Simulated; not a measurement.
# Gap series from Be(0001) / 3.5 Å vacuum / Be(0001), part 2 of 2

Wanted: the decay constant and apparent barrier from a series of gaps about Be(0001) / 3.5 Å vacuum / Be(0001).

unnamed code; plane-wave DFT, LDA, PAW files; density and current solved under bias between two reservoirs (Landauer), atoms on ideal sites.

So far, voltage drop at 0.25 V (V): step 2 (gap of 3.5 Å) 0.195; step 3 (another cell, gap 4.5 A, plane to plane) 0.235.

## Step 4: The sweep at 5.5 Å, gap 5.5 A, plane to plane (continued)

Cell area 4.528 Å². The current through one cell, I by bias:

```
bias (V)  current through one cell, I (nA)
   0.000                                 0
   0.250                              1.34
   0.500                              1.98
   1.000                              4.01
```

I/V at 0.25 V is 6.94e-5 G0 per cell, against 0.001474 at 4.5 Å. The conductance at 0 V is 1.4 times that: the 0 V transmission averaged over ±0.125 eV is 1.0e-4; the step from there to 6.9e-5 is the change of the transmission under bias.

## Step 5: Gap of 6.5 Å, plane to plane

The electrodes are moved to 6.5 Å; the physical settings stay.

The cell differs from the one that the last finished run ended in (c 66.083 → 67.083 Å).

input.yaml reads:

```yaml
crystal:
  lattice:
    - [2.2866, 0.0, 0.0]
    - [-1.1433, 1.9802536883, 0.0]
    - [0.0, 0.0, 67.0829]
  atoms:
    - { symbol: Be, position: [0.3333333333, 0.6666666667, 0.1043485001] }
    - { symbol: Be, position: [0.6666666667, 0.3333333333, 0.1310564988] }
    - { symbol: Be, position: [0.3333333333, 0.6666666667, 0.1577644974] }
    - { symbol: Be, position: [0.6666666667, 0.3333333333, 0.184472496] }
    - { symbol: Be, position: [0.3333333333, 0.6666666667, 0.2111804946] }
    - { symbol: Be, position: [0.6666666667, 0.3333333333, 0.2378884932] }
    - { symbol: Be, position: [0.3333333333, 0.6666666667, 0.2645964918] }
    - { symbol: Be, position: [0.6666666667, 0.3333333333, 0.2913044904] }
[... 16 atom lines left out ...]
    - { symbol: Be, position: [0.6666666667, 0.3333333333, 0.815527504] }
    - { symbol: Be, position: [0.3333333333, 0.6666666667, 0.8422355026] }
    - { symbol: Be, position: [0.6666666667, 0.3333333333, 0.8689435012] }
    - { symbol: Be, position: [0.3333333333, 0.6666666667, 0.8956514999] }
kpoints:
  mp_grid: { grid: [10, 10, 1] }
hamiltonian:
  xc: lda
scf:
  occupations: { method: fermi_dirac, width: 0.1 }
  max_iter: 80
output:
  current_voltage:
    leads: [[6, 8], [20, 22]]
    bias: [0.25, 0.5, 1.0]
    kmesh: [22, 22]
    de: 0.036
    electrode_ends: [13, 14]
  write_potential: true
  write_density: true
  volumetric_format: npy
```

The run is started by

```sh
> dft run input.yaml --threads 8 --pin off --max-ram 14336MiB --backend cpu --events-out ev --progress --plain --runs-dir out
```

The job ended after 42 s (8 threads of Arm Neoverse V2, shared host; peak memory 1.3 GiB).

Numbers from this step:

```
free energy                               : -2467.6011 eV
energy at zero smearing                   : -2467.5126 eV
Fermi energy                              : 4.214 eV
conductance at 0 V                        : 7.36e9 S/m²
conductance at 0 V per cell               : 4.30e-6 G₀
current at 0.25 V                         : 5.80e-11 A
voltage drop at 0.25 V                    : 0.2488 V
current at 0.5 V                          : 8.36e-11 A
voltage drop at 0.5 V                     : 0.4976 V
current at 1 V                            : 1.82e-10 A
voltage drop at 1 V                       : 0.9954 V
I/V at the lowest positive bias, per cell : 3.00e-6 G₀
```

Cell area 4.528 Å². Table of current through one cell, I by bias:

```
bias (V)  current through one cell, I (pA)
   0.000                                 0
   0.250                              58.0
   0.500                              83.6
   1.000                               182
```

I/V at 0.25 V is 3.00e-6 G0 per cell, against 6.94e-5 at 5.5 Å. The conductance at 0 V is 1.4 times that: the 0 V transmission averaged over ±0.125 eV is 4.5e-6; the step from there to 3.0e-6 is the change of the transmission under bias.

By hand for the two widest gaps: β = ln(6.9e-5/3.0e-6) / (6.5 − 5.5) Å = 3.14 Å⁻¹, and ħ²β²/8m = 0.9525 eV Å² × β² = 9.40 eV.

## Step 6: All levels side by side

Times are for 8 threads of Arm Neoverse V2, shared host. Results by setting:

```
no.  gap (A, plane to plane)  I/V at the lowest positive bias, per cell (G₀)  current at 0.25 V (A)  current at 0.5 V (A)  time  memory (GiB)
  1                      3.5                                         0.02709                5.25e-7               8.47e-7  49 s           1.3
  2                      4.5                                        0.001474                2.85e-8               4.31e-8  47 s           1.2
  3                      5.5                                         6.94e-5                1.34e-9               1.98e-9  46 s           1.2
  4                      6.5                                         3.00e-6               5.80e-11              8.36e-11  42 s           1.3
```

The runs together. Transmission per spin at 0 V, zone mean against energy, zero at the Fermi level:

```
energy (eV)     3.5      4.5     5.5     6.5
     -0.288  0.0412  0.00214  1.0e-4  4.2e-6
     -0.252  0.0439  0.00233  1.1e-4  4.6e-6
     -0.216  0.0478  0.00266  1.2e-4  5.2e-6
     -0.180  0.0537  0.00331  1.5e-4  6.3e-6
     -0.144  0.0575  0.00604  2.7e-4  1.1e-5
     -0.108  0.0354  0.00217  1.1e-4  4.9e-6
     -0.072  0.0358  0.00235  1.2e-4  5.4e-6
     -0.036  0.0310  0.00172  8.5e-5  3.7e-6
      0.000  0.0316  0.00180  8.9e-5  4.0e-6
      0.036  0.0319  0.00190  9.5e-5  4.2e-6
      0.072  0.0319  0.00202  1.0e-4  4.5e-6
      0.108  0.0322  0.00221  1.1e-4  5.1e-6
      0.144  0.0300  0.00231  1.2e-4  5.4e-6
      0.180  0.0227  0.00104  4.9e-5  2.1e-6
      0.216  0.0236  0.00107  5.0e-5  2.1e-6
      0.252  0.0246  0.00110  5.1e-5  2.2e-6
      0.288  0.0258  0.00113  5.2e-5  2.2e-6
```

## Step 7: Outcome

| Item | Value |
| --- | --- |
| I/V at 0.25 V, gap 3.5 Å | 0.02709 G0 per cell |
| I/V at 0.25 V, gap 4.5 Å | 0.001474 G0 per cell |
| I/V at 0.25 V, gap 5.5 Å | 6.94e-5 G0 per cell |
| I/V at 0.25 V, gap 6.5 Å | 3.00e-6 G0 per cell |
| decay constant β over all gaps | 3.04 Å⁻¹ |
| decay constant β between the two widest gaps | 3.14 Å⁻¹ |
| apparent barrier ħ²β²/8m from the widest gaps | 9.40 eV |

**Reading.** Between the two widest gaps the current (at 0.25 V) falls by a factor of 23 per ångström (β = 3.1 Å⁻¹), an apparent barrier of 9.4 eV. The gaps are counted from plane to plane of nuclei. Over all gaps β is 3.0 Å⁻¹. That is more than any work function: where a lead has no states near the zone centre at the Fermi level, the current comes from states with a large wavevector along the surface, which adds ħ²k²/2m to the barrier. The conductance at 0 V is 1.3 times I/V at 4.5 Å, 1.4 times I/V at 5.5 Å and 1.4 times I/V at 6.5 Å. At 6.5 Å the 0 V transmission averaged over ±0.125 eV is 4.5e-6; the step from there to 3.0e-6 is the change of the transmission under bias. The decay is taken from the current. At 1 V the share of the bias that falls between the cuts in the two leads rises from 88 % at 3.5 Å to 99.5 % at 6.5 Å. On every other k-point the current at 6.5 Å differs by up to 39 % (at 0.25 V), so the mesh isn't converged.

[Logs are printed without paths, hosts, clocks, repeated set-up lines and the standing remarks that a program may print on its own settings, such as how far it seeks lower states.]

[Hosts, paths, dates, database ids (printed as entryN), source tags and the programs' standing remarks are cut or masked in the printed files.]
